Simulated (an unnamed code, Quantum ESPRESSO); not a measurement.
# 1T-NiTe2, layer by layer, part 4 of 8

What does each added layer of 1T-NiTe2 bring in screening, and what does it do to the gap?

Quantum ESPRESSO 7.5; plane-wave DFT, PBE, GBRV ultrasoft pseudopotentials; geometry by the unnamed code with PAW datasets.

So far. Step 6 (Potential by pp.x, 1 layer): The slope in the vacuum is 0.100 eV/Å for an applied 0.10 V/Å, as it should be. Step 7 (Band structure, 1 layer: no field): By band count these two levels touch or overlap: there is no gap, and they are no band edges.

## (9) Geometry from the unnamed code, 2 layers

Level of this step: plane-wave DFT, PBE-D3(BJ), unnamed-code PAW (unnamed code).

System of this step: 1T-NiTe2, 2 layers, AA stacking. The cell holds 6 atoms: 4 Te and 2 Ni. Its edges and angles: a = 3.780 Å, b = 3.780 Å, c = 25.308 Å, α = 90.0°, β = 90.0°, γ = 120.0°. It derives from NiTe2. Vacuum lies along c.

Contents of input.yaml:

```yaml
crystal:
  lattice:
    - [3.78, 0.0, 0.0]
    - [-1.89, 3.2735760263, 0.0]
    - [0.0, 0.0, 25.3079233221]
  atoms:
    - { symbol: Te, position: [0.6666666667, 0.3333333333, 0.3358631956] }
    - { symbol: Ni, position: [0.0, 0.0, 0.3853331112] }
    - { symbol: Te, position: [0.3333333333, 0.6666666667, 0.4348030267] }
    - { symbol: Te, position: [0.6666666667, 0.3333333333, 0.5651969733] }
    - { symbol: Ni, position: [0.0, 0.0, 0.6146668888] }
    - { symbol: Te, position: [0.3333333333, 0.6666666667, 0.6641368044] }
kpoints:
  mp_grid: { grid: [6, 6, 1] }
hamiltonian:
  xc: pbe
  dispersion: d3bj
scf:
  occupations: { method: fermi_dirac, width: 0.05 }
  convergence: { dr2_threshold: 1.0e-08 }
efield:
  axis: 3
  dipole_correction: true
  ramp_position: 0.97
  ramp_width: 0.04
relax:
  f_tol: 0.01
  cell: { fix: [c, alpha, beta] }
output:
  write_potential: true
  write_density: true
  volumetric_format: npy
```

Launch:

```sh
$ dft run input.yaml --threads 4 --pin off --max-ram 8192MiB --backend cpu --events-out ev --progress --plain --runs-dir out
```

Numbers of over 12 decimals in the logs are rounded to 6 here.

The log of the run:

```text
[...]
Crystal: 6 atoms, lattice volume = 313.163 Å³
Basis set: ecut = 420 eV, 6157 PW (Γ), exchange–correlation on 54×54×360 points (8 copies of the dense FFT grid, shifted against one another)
Bands: 60, of which v1, the nominal top of the filled ones, is band 50 counted from 1 (49 counted from 0)
Symmetry: 6 space group operations
k-points: 7 of 36 (time reversal used)
[...]
SCF iter   1: F=—  HF=-39602.350738 eV  |F-HF|=—  |Δ(HF+E_count)|=         —  Δρ=2.94e-3  dr2=3.35e-2  ethr=1.77e-3  p=0.000 e·Å  D=1.75e-4 V/Å  ΔV_dip=-0.00 eV  dr2_dipole=2.71e-5  V_vac-E_F(+/−)=4.27/4.28 eV  ⟨swp⟩=9.4  Hψ=1896  notcnv=0  defer=3
[...]
SCF iter  10: F=-39602.348760 eV  HF=-39602.348760 eV  |F-HF|=3.26e-8  |Δ(HF+E_count)|=   7.98e-8  Δρ=1.16e-6  dr2=3.25e-9  ethr=1.00e-11  p=-0.000 e·Å  D=-1.89e-6 V/Å  ΔV_dip=0.00 eV  dr2_dipole=8.25e-14  V_vac-E_F(+/−)=4.24/4.24 eV  ⟨swp⟩=8.1  Hψ=2921  notcnv=0
SCF 1 converged in 10 iterations: F = -39602.348760 eV  dr2 = 3.25e-9
[...]
relax step   1: F+E_penalty+E_count = -39602.34875981 eV  Δ(F+E_penalty+E_count) = +0.000e0 eV  max|allowed force component| = 1.206e0 eV/Å  Δτ_max = 0.0000 Å  P = +1.644 GPa  Ω = 313.163 Å³  fix = [c, alpha, beta]  reactions: c +1.483 GPa  (10 SCF iters, accepted)
Crystal: 6 atoms, lattice volume = 311.880 Å³
Basis set: ecut = 420 eV, 6085 PW (Γ), exchange–correlation on 54×54×360 points (8 copies of the dense FFT grid, shifted against one another)
[...]
SCF iter   9: F=-39602.616312 eV  HF=-39602.616312 eV  |F-HF|=1.48e-7  |Δ(HF+E_count)|=   1.44e-8  Δρ=1.12e-6  dr2=5.80e-9  ethr=1.00e-11  p=-0.000 e·Å  D=-4.39e-6 V/Å  ΔV_dip=0.00 eV  dr2_dipole=1.83e-9  V_vac-E_F(+/−)=4.54/4.54 eV  ⟨swp⟩=7.3  Hψ=2739  notcnv=0
SCF 2 converged in 9 iterations: F = -39602.616312 eV  dr2 = 5.80e-9
[...]
relax step   2: F+E_penalty+E_count = -39602.61631199 eV  Δ(F+E_penalty+E_count) = -2.676e-1 eV  max|allowed force component| = 3.195e-1 eV/Å  Δτ_max = 0.1944 Å  P = -1.026 GPa  Ω = 311.880 Å³  energy of the carried Pulay correction = +1.266e-4 eV  fix = [c, alpha, beta]  reactions: c -1.835 GPa  (9 SCF iters, accepted)
Crystal: 6 atoms, lattice volume = 310.289 Å³
Basis set: ecut = 420 eV, 6061 PW (Γ), exchange–correlation on 54×54×360 points (8 copies of the dense FFT grid, shifted against one another)
[...]
SCF iter  11: F=-39602.744481 eV  HF=-39602.744481 eV  |F-HF|=1.56e-8  |Δ(HF+E_count)|=   5.73e-9  Δρ=9.50e-7  dr2=3.48e-9  ethr=1.00e-11  p=0.000 e·Å  D=1.75e-6 V/Å  ΔV_dip=-0.00 eV  dr2_dipole=5.95e-10  V_vac-E_F(+/−)=4.59/4.59 eV  ⟨swp⟩=8.6  Hψ=2533  notcnv=0
SCF 3 converged in 11 iterations: F = -39602.744481 eV  dr2 = 3.48e-9
relax step   3: F+E_penalty+E_count = -39602.74448110 eV  Δ(F+E_penalty+E_count) = -1.282e-1 eV  max|allowed force component| = 1.811e-1 eV/Å  Δτ_max = 0.1947 Å  P = -0.229 GPa  Ω = 310.289 Å³  energy of the carried Pulay correction = +2.843e-4 eV  fix = [c, alpha, beta]  reactions: c -0.749 GPa  (11 SCF iters, accepted)
[...]
relax step   4: F+E_penalty+E_count = -39602.76569474 eV  Δ(F+E_penalty+E_count) = -2.121e-2 eV  max|allowed force component| = 9.864e-2 eV/Å  Δτ_max = 0.0570 Å  P = -0.089 GPa  Ω = 312.696 Å³  energy of the carried Pulay correction = +4.603e-5 eV  fix = [c, alpha, beta]  reactions: c -0.508 GPa  (8 SCF iters, accepted)
[...]
relax step   5: F+E_penalty+E_count = -39602.76899568 eV  Δ(F+E_penalty+E_count) = -3.301e-3 eV  max|allowed force component| = 3.560e-1 eV/Å  Δτ_max = 0.1587 Å  P = +0.108 GPa  Ω = 322.558 Å³  energy of the carried Pulay correction = -9.115e-4 eV  fix = [c, alpha, beta]  reactions: c +0.362 GPa  (9 SCF iters, accepted)
[...]
relax step   6: F+E_penalty+E_count = -39602.78540140 eV  Δ(F+E_penalty+E_count) = -1.641e-2 eV  max|allowed force component| = 4.058e-2 eV/Å  Δτ_max = 0.0259 Å  P = +0.003 GPa  Ω = 320.165 Å³  energy of the carried Pulay correction = -6.819e-4 eV  fix = [c, alpha, beta]  reactions: c +0.029 GPa  (8 SCF iters, accepted)
[...]
relax step   7: F+E_penalty+E_count = -39602.78567157 eV  Δ(F+E_penalty+E_count) = -2.702e-4 eV  max|allowed force component| = 4.610e-3 eV/Å  Δτ_max = 0.0087 Å  P = -0.002 GPa  Ω = 319.853 Å³  energy of the carried Pulay correction = -6.518e-4 eV  fix = [c, alpha, beta]  reactions: c -0.010 GPa  (7 SCF iters, accepted)
[...]
SCF iter   5: F=-39602.786293 eV  HF=-39602.786293 eV  |F-HF|=5.54e-8  |Δ(HF+E_count)|=   5.87e-7  Δρ=1.19e-6  dr2=5.92e-9  ethr=1.00e-11  p=-0.000 e·Å  D=-1.93e-6 V/Å  ΔV_dip=0.00 eV  dr2_dipole=2.95e-14  V_vac-E_F(+/−)=4.60/4.60 eV  ⟨swp⟩=17.6  Hψ=3398  notcnv=0
SCF 8 converged in 5 iterations: F = -39602.786293 eV  dr2 = 5.92e-9
relax step   8: F+E_penalty+E_count = -39602.78629306 eV  Δ(F+E_penalty+E_count) = -6.215e-4 eV  max|allowed force component| = 4.688e-3 eV/Å  Δτ_max = 0.0000 Å  P = -0.003 GPa  Ω = 319.853 Å³  fix = [c, alpha, beta]  reactions: c -0.012 GPa  stress off target by 9.96e-4 GPa on what of the cell is left free  SCF on the basis re-selected at this cell (its energy is not comparable with the rows above)  (5 SCF iters)
[...]
WARN: The input density's exchange-correlation potential varies sharply where the density is thin. Do not read a vacuum level from v_tot or v_xc, or from such a field of the output density. On a cell that repeats whose density bears no net charge and no dipole along the vacuum's axis use v_es (v_loc + v_h of the components); under efield.dipole_correction with no amplitude use v_es + v_field, which holds any external [...]
SCF converged after 5 iterations
Free energy (F): -39602.786293 eV
[...]
Internal energy: -39602.762980 eV  (E = F + TS)
E sigma→0 (E₀):  -39602.774637 eV
Entropy (-TS):   -0.023313 eV (-3.886 meV/atom)
Fermi energy:    2.615955 eV
Dipole field:    D = -0.000002 V/Å  (p = -0.000004 e·Å, saw-weighted, corrected)
Work function:   Φ+ = 4.5969 eV   Φ− = 4.5969 eV
[...]
--- Forces (eV/Å), atoms counted from 1 ---
  atom   1  Te     0.00000000    -0.00000000     0.00468783
  atom   2  Ni     0.00000000    -0.00000000    -0.00417214
  atom   3  Te     0.00000000     0.00000000    -0.00205415
  atom   4  Te     0.00000000    -0.00000000     0.00205191
  atom   5  Ni    -0.00000000     0.00000000     0.00417255
  atom   6  Te    -0.00000000     0.00000000    -0.00468698
  max |Σ_I F_I| component: 9.75e-7 eV/Å
--- Stress (GPa, compression-positive) ---
        0.000996      -0.000000       0.000000
       -0.000000       0.000996      -0.000000
        0.000000      -0.000000      -0.011648
  P = ⅓ Tr σ = -0.0032 GPa (-0.032 kbar)
--- Band table (eV; the first three rows and the last of 7) ---
  k-point 0: bands = [... 46 lower, 2.4979, 2.9715, 2.9715, 3.9022, 3.9022, 3.9713, 4.2965, 4.2965, ... 6 higher]
  k-point 1: bands = [... 46 lower, 1.8761, 2.1797, 2.4041, 2.4973, 3.1924, 3.7496, 4.3408, 4.4187, ... 6 higher]
  k-point 2: bands = [... 46 lower, 0.9938, 1.1541, 1.3588, 2.1182, 3.0022, 3.5120, 3.8067, 4.4470, ... 6 higher]
  k-point 6: bands = [... 46 lower, 0.8662, 0.8662, 1.1014, 1.1014, 2.5685, 2.5685, 4.0959, 4.0959, ... 6 higher]
--- Relaxed structure (7 steps of the walk, 7 accepted, 1 SCFs on fresh bases) ---
[...]
cell:  # Å, volume = 319.8528 Å³
    - [3.820160, 0, 0]
    - [-1.910080, 3.308355, 0]
    - [0, 0, 25.3079233221]
  atoms:
    - { symbol: Te, position: [0.666667, 0.333333, 0.347365] }
    - { symbol: Ni, position: [1.5005259444128608e-17, 4.2872169840367856e-18, 0.400318] }
    - { symbol: Te, position: [0.333333, 0.666667, 0.451547] }
    - { symbol: Te, position: [0.666667, 0.333333, 0.548453] }
    - { symbol: Ni, position: [-1.5005262241002924e-17, -4.28721778314375e-18, 0.599682] }
    - { symbol: Te, position: [0.333333, 0.666667, 0.652635] }
```

Run time: 23 s. Hardware: 4 threads of Arm Neoverse V2, shared host; peak memory 0.77 GiB; 86 s of CPU time.

Relaxation path:

```tsv
step	energy less that of the first step (eV)	largest force component (eV/Å)	pressure (GPa)	volume (Å³)
1	0.0000	1.2061	1.64	313.16
2	-0.2676	0.3195	-1.03	311.88
3	-0.3957	0.1811	-0.23	310.29
4	-0.4169	0.0986	-0.09	312.70
5	-0.4202	0.3560	0.11	322.56
6	-0.4366	0.0406	0.00	320.17
7	-0.4369	0.0046	0.00	319.85
8*	-0.4375	0.0047	0.00	319.85
```

Relaxation steps marked * repeat the geometry before them on a plane-wave basis chosen anew for their cell, so energy and pressure can jump there.

Forces are held to the 6 operations that the run works with; a distortion that breaks them can't arise in this run.

```tsv
cell as run	before	after	change
a (Å)	3.780	3.820	+1.1 %
b (Å)	3.780	3.820	+1.1 %
```

The atoms that moved most (Å, along periodic axes as changes of fractional coordinates times the final cell, across vacuum about the mean position):

```tsv
atom	dx	dy	dz	length
Te3	0.000	0.000	0.424	0.424
Te4	0.000	0.000	-0.424	0.424
Ni5	0.000	0.000	-0.379	0.379
Ni2	0.000	0.000	0.379	0.379
Te6	0.000	0.000	-0.291	0.291
Te1	0.000	0.000	0.291	0.291
```

The relaxed structure:

```xyz
6
Lattice="3.8202 0.0000 0.0000 -1.9101 3.3084 0.0000 0.0000 0.0000 25.3079" Properties=species:S:1:pos:R:3
Te    1.9101    1.1028    8.7911
Ni    0.0000    0.0000   10.1312
Te    0.0000    2.2056   11.4277
Te    1.9101    1.1028   13.8802
Ni    0.0000    0.0000   15.1767
Te    0.0000    2.2056   16.5168
```

This step gave:

```
free energy                     : -39602.7863 eV
energy at zero smearing         : -39602.7746 eV
smearing term TS                : 0.02331 eV
Fermi energy                    : 2.616 eV
work function of the upper face : 4.597 eV
work function of the lower face : 4.597 eV
dipole along the normal         : -3.74e-6 e·Å
```

## (10) Ground state, 2 layers: no field

Level of this step: plane-wave DFT, PBE, GBRV ultrasoft pseudopotentials (Quantum ESPRESSO 7.5).

Contents of n2.f0.in:

```
&control
  prefix = 'n2.f0'
  outdir = './out'
  pseudo_dir = './pseudo'
  calculation = 'scf'
  tprnfor = .true.
  tefield = .true.
  dipfield = .true.
/
&system
  ibrav = 0
  nat = 6
  ntyp = 2
  ecutwfc = 40
  ecutrho = 200
  occupations = 'smearing'
  smearing = 'fd'
  degauss = 0.004
  edir = 3
  emaxpos = 0.97
  eopreg = 0.04
  eamp = 0.0
  nbnd = 34
/
&electrons
  conv_thr = 1e-09
  mixing_beta = 0.4
  electron_maxstep = 120
  mixing_mode = 'plain'
/
ATOMIC_SPECIES
  Te  127.6000  te_pbe_v1.uspp.F.UPF
  Ni  58.6934  ni_pbe_v1.4.uspp.F.UPF
CELL_PARAMETERS angstrom
  3.82015970962475 -0.00000000000000 0.00000000000000
  -1.91007985481237 3.30835535504882 -0.00000000000000
  0.00000000000000 -0.00000000000000 25.30792332210000
ATOMIC_POSITIONS crystal
  Te  0.666666666667 0.333333333333 0.347364786576
  Ni  0.000000000000 0.000000000000 0.400317961581
  Te  0.333333333333 0.666666666667 0.451547383734
  Te  0.666666666667 0.333333333333 0.548452620263
  Ni  -0.000000000000 -0.000000000000 0.599682035626
  Te  0.333333333333 0.666666666667 0.652635212221
K_POINTS automatic
  6 6 1 0 0 0
```

Launch:

```sh
$ OMP_NUM_THREADS=1 mpirun -n 4 pw.x -nk 2 -in n2.f0.in > n2.f0.out
```

The log of the run:

```text
[banner, memory and clock lines left out]
Program PWSCF v.7.5 starts
[...]
number of electrons       =        60.00
     number of Kohn-Sham states=           34
     kinetic-energy cutoff     =      40.0000  Ry
     charge density cutoff     =     200.0000  Ry
[...]
number of k points=    20  Fermi-Dirac smearing, width (Ry)=  0.0040
[...]
Dense  grid:   103043 G-vectors     FFT dimensions: (  36,  36, 216)
[...]
negative rho (up, down):  1.358E-03 0.000E+00
[...]
Starting wfcs are   42 randomized atomic wfcs
[...]
negative rho (up, down):  1.574E-04 0.000E+00
[...]
estimated scf accuracy    <      96.47326940 Ry
[...]
negative rho (up, down):  1.785E-04 0.000E+00
[...]
estimated scf accuracy    <      98.68428855 Ry
[...]
negative rho (up, down):  2.001E-04 0.000E+00
[...]
estimated scf accuracy    <      24.33254298 Ry
[...]
negative rho (up, down):  2.224E-04 0.000E+00
[...]
estimated scf accuracy    <      57.61299202 Ry
[...]
negative rho (up, down):  2.136E-04 0.000E+00
[...]
estimated scf accuracy    <      10.04213849 Ry
[...]
negative rho (up, down):  1.513E-03 0.000E+00
[...]
estimated scf accuracy    <       0.38001668 Ry
[...]
negative rho (up, down):  1.136E-03 0.000E+00
[...]
estimated scf accuracy    <       0.60858078 Ry
[...]
negative rho (up, down):  6.530E-04 0.000E+00
[...]
estimated scf accuracy    <       0.79526851 Ry
[...]
negative rho (up, down):  8.012E-04 0.000E+00
[...]
estimated scf accuracy    <       0.64901900 Ry
[...]
negative rho (up, down):  9.547E-04 0.000E+00
[...]
estimated scf accuracy    <       0.19525214 Ry
[...]
negative rho (up, down):  1.054E-03 0.000E+00
[...]
estimated scf accuracy    <       0.10682603 Ry
[...]
negative rho (up, down):  1.115E-03 0.000E+00
[...]
estimated scf accuracy    <       0.07656338 Ry
[...]
negative rho (up, down):  1.032E-03 0.000E+00
[...]
estimated scf accuracy    <       0.10162306 Ry
[...]
negative rho (up, down):  1.092E-03 0.000E+00
[...]
estimated scf accuracy    <       0.02070910 Ry
[...]
negative rho (up, down):  1.108E-03 0.000E+00
[...]
estimated scf accuracy    <       0.00005685 Ry
[...]
negative rho (up, down):  1.109E-03 0.000E+00
[...]
estimated scf accuracy    <       0.00008452 Ry
[...]
negative rho (up, down):  1.128E-03 0.000E+00
[...]
estimated scf accuracy    <       0.00002870 Ry
[...]
negative rho (up, down):  1.130E-03 0.000E+00
[...]
estimated scf accuracy    <       0.00000512 Ry
[...]
negative rho (up, down):  1.134E-03 0.000E+00
[...]
estimated scf accuracy    <       0.00000167 Ry
[...]
negative rho (up, down):  1.137E-03 0.000E+00
[...]
estimated scf accuracy    <       0.00000046 Ry
[...]
negative rho (up, down):  1.138E-03 0.000E+00
[...]
estimated scf accuracy    <       0.00000004 Ry
[...]
negative rho (up, down):  1.139E-03 0.000E+00
[...]
estimated scf accuracy    <       0.00000004 Ry
[...]
negative rho (up, down):  1.139E-03 0.000E+00
[...]
Total length         45.9120 bohr
[...]
estimated scf accuracy    <          2.1E-09 Ry
[...]
negative rho (up, down):  1.139E-03 0.000E+00
[...]
Computed dipole along edir(3) :
        Dipole               -0.0000 Ry au,         -0.0000 Debye
        Dipole field         -0.0000 Ry au,
        Potential amp.        0.0000 Ry
        Total length         45.9120 bohr
[...]
the Fermi energy is     1.4260 ev
!    total energy              =    -792.61292371 Ry
     estimated scf accuracy    <          3.3E-10 Ry
     smearing contrib. (-TS)   =      -0.00211609 Ry
     internal energy E=F+TS    =    -792.61080762 Ry
[...]
one-electron contribution =   -3825.04999119 Ry
     hartree contribution      =    1920.48415792 Ry
     xc contribution           =    -129.05871080 Ry
     ewald contribution        =    1241.01373645 Ry
     electric field correction =       0.00000000 Ry
     convergence has been achieved in  24 iterations
     negative rho (up, down):  1.139E-03 0.000E+00
[...]
Total force =     0.017181     Total SCF correction =     0.000023
[...]
```

Hardware: 4 MPI ranks.

Numbers from this step:

```
free energy                          : -10784.0482 eV
energy at zero smearing              : -10784.0338 eV
Fermi energy                         : 1.426 eV
dipole along the normal              : 0 e·Å
valence top, on the run's zero       : 2.712 eV
conduction bottom, on the run's zero : 1.376 eV
```

By band count these two levels touch or overlap: there is no gap, and they are no band edges.

## (11) Electrostatic potential, 2 layers

Contents of n2.f0.pot.in:

```
&inputpp
  prefix = 'n2.f0'
  outdir = './out'
  filplot = 'n2.f0.pot.dat'
  plot_num = 11
/
```

Launch:

```sh
$ OMP_NUM_THREADS=1 mpirun -n 4 pp.x -in n2.f0.pot.in > n2.f0.pot.out
```

This step gave:

```
work function of the upper face                                       : 4.619 eV
slope of the potential above                                          : 1.58e-4 eV/Å
upper vacuum line continued to the top atoms, over the Fermi level    : 4.618 eV
work function of the lower face                                       : 4.619 eV
slope of the potential below                                          : -1.23e-4 eV/Å
lower vacuum line continued to the bottom atoms, over the Fermi level : 4.618 eV
```

## (12) Ground state, 2 layers: field 0.1 V/Å

n2.f1.in is the input of step 10 with these lines changed:

```diff
@@ -1,3 +1,3 @@
 &control
-  prefix = 'n2.f0'
+  prefix = 'n2.f1'
   outdir = './out'
@@ -21,3 +21,3 @@
   eopreg = 0.04
-  eamp = 0.0
+  eamp = 0.00194469
   nbnd = 34
@@ -29,2 +29,3 @@
   mixing_mode = 'plain'
+  startingpot = 'file'
 /
```

Launch:

```sh
$ cp -r out/n2.f0.save out/n2.f1.save
$ OMP_NUM_THREADS=1 mpirun -n 4 pw.x -nk 2 -in n2.f1.in > n2.f1.out
```

The log of the run:

```text
[banner, memory and clock lines left out]
Program PWSCF v.7.5 starts
[...]
number of electrons       =        60.00
     number of Kohn-Sham states=           34
     kinetic-energy cutoff     =      40.0000  Ry
     charge density cutoff     =     200.0000  Ry
[...]
number of k points=    20  Fermi-Dirac smearing, width (Ry)=  0.0040
[...]
Dense  grid:   103043 G-vectors     FFT dimensions: (  36,  36, 216)
[...]
The initial density is read from file :
[...]
negative rho (up, down):  1.139E-03 0.000E+00
[...]
Starting wfcs are   42 randomized atomic wfcs
[...]
negative rho (up, down):  1.129E-03 0.000E+00
[...]
estimated scf accuracy    <       0.49036887 Ry
[...]
negative rho (up, down):  1.646E-03 0.000E+00
[...]
estimated scf accuracy    <     530.07482333 Ry
[...]
negative rho (up, down):  1.252E-03 0.000E+00
[...]
estimated scf accuracy    <       1.00922407 Ry
[...]
negative rho (up, down):  7.945E-04 0.000E+00
[...]
estimated scf accuracy    <       0.00635440 Ry
[...]
negative rho (up, down):  6.073E-04 0.000E+00
[...]
estimated scf accuracy    <       0.01012913 Ry
[...]
negative rho (up, down):  5.550E-04 0.000E+00
[...]
estimated scf accuracy    <       0.00987195 Ry
[...]
negative rho (up, down):  5.445E-04 0.000E+00
[...]
estimated scf accuracy    <       0.00549747 Ry
[...]
negative rho (up, down):  5.506E-04 0.000E+00
[...]
estimated scf accuracy    <       0.00505825 Ry
[...]
negative rho (up, down):  5.590E-04 0.000E+00
[...]
estimated scf accuracy    <       0.00348977 Ry
[...]
negative rho (up, down):  6.345E-04 0.000E+00
[...]
estimated scf accuracy    <       0.00268951 Ry
[...]
negative rho (up, down):  1.068E-03 0.000E+00
[...]
estimated scf accuracy    <       0.00018871 Ry
[...]
negative rho (up, down):  1.072E-03 0.000E+00
[...]
estimated scf accuracy    <       0.00000315 Ry
[...]
negative rho (up, down):  1.086E-03 0.000E+00
[...]
estimated scf accuracy    <       0.00000059 Ry
[...]
negative rho (up, down):  1.122E-03 0.000E+00
[...]
estimated scf accuracy    <       0.00000011 Ry
[...]
negative rho (up, down):  1.131E-03 0.000E+00
[...]
estimated scf accuracy    <       0.00000036 Ry
[...]
negative rho (up, down):  1.136E-03 0.000E+00
[...]
estimated scf accuracy    <       0.00000002 Ry
[...]
negative rho (up, down):  1.138E-03 0.000E+00
[...]
estimated scf accuracy    <          9.0E-09 Ry
[...]
negative rho (up, down):  1.139E-03 0.000E+00
[...]
Computed dipole along edir(3) :
        Dipole                0.1399 Ry au,          0.3555 Debye
        Dipole field          0.0008 Ry au,
        E field amplitude [Ha a.u.]:  1.9447E-03
        Potential amp.        0.1038 Ry
        Total length         45.9120 bohr
[...]
the Fermi energy is     1.4401 ev
!    total energy              =    -792.61319557 Ry
     estimated scf accuracy    <          7.4E-10 Ry
     smearing contrib. (-TS)   =      -0.00211608 Ry
     internal energy E=F+TS    =    -792.61107949 Ry
[...]
one-electron contribution =   -3825.04644454 Ry
     hartree contribution      =    1920.48065637 Ry
     xc contribution           =    -129.05859766 Ry
     ewald contribution        =    1241.01373645 Ry
     electric field correction =      -0.00043011 Ry
     convergence has been achieved in  18 iterations
     negative rho (up, down):  1.139E-03 0.000E+00
[...]
Total force =     0.017205     Total SCF correction =     0.000106
[...]
```

Hardware: 4 MPI ranks.

This step gave:

```
free energy                          : -10784.0519 eV
energy at zero smearing              : -10784.0375 eV
Fermi energy                         : 1.440 eV
dipole along the normal              : 0.07401 e·Å
valence top, on the run's zero       : 2.726 eV
conduction bottom, on the run's zero : 1.389 eV
```

By band count these two levels touch or overlap: there is no gap, and they are no band edges.

(Continued in part 5 of 8.)

[Logs are printed without paths, hosts, clocks, repeated set-up lines and the standing remarks that a program may print on its own settings, such as how far it seeks lower states.]

[Hosts, paths, dates, database ids (printed as entryN), source tags and the programs' standing remarks are cut or masked in the printed files.]

[Maps of the electrostatic potential energy from the unnamed code leave out the sawtooth potential of an applied field or a dipole correction, so their vacuum need not be flat; planar profiles and work functions include it.]
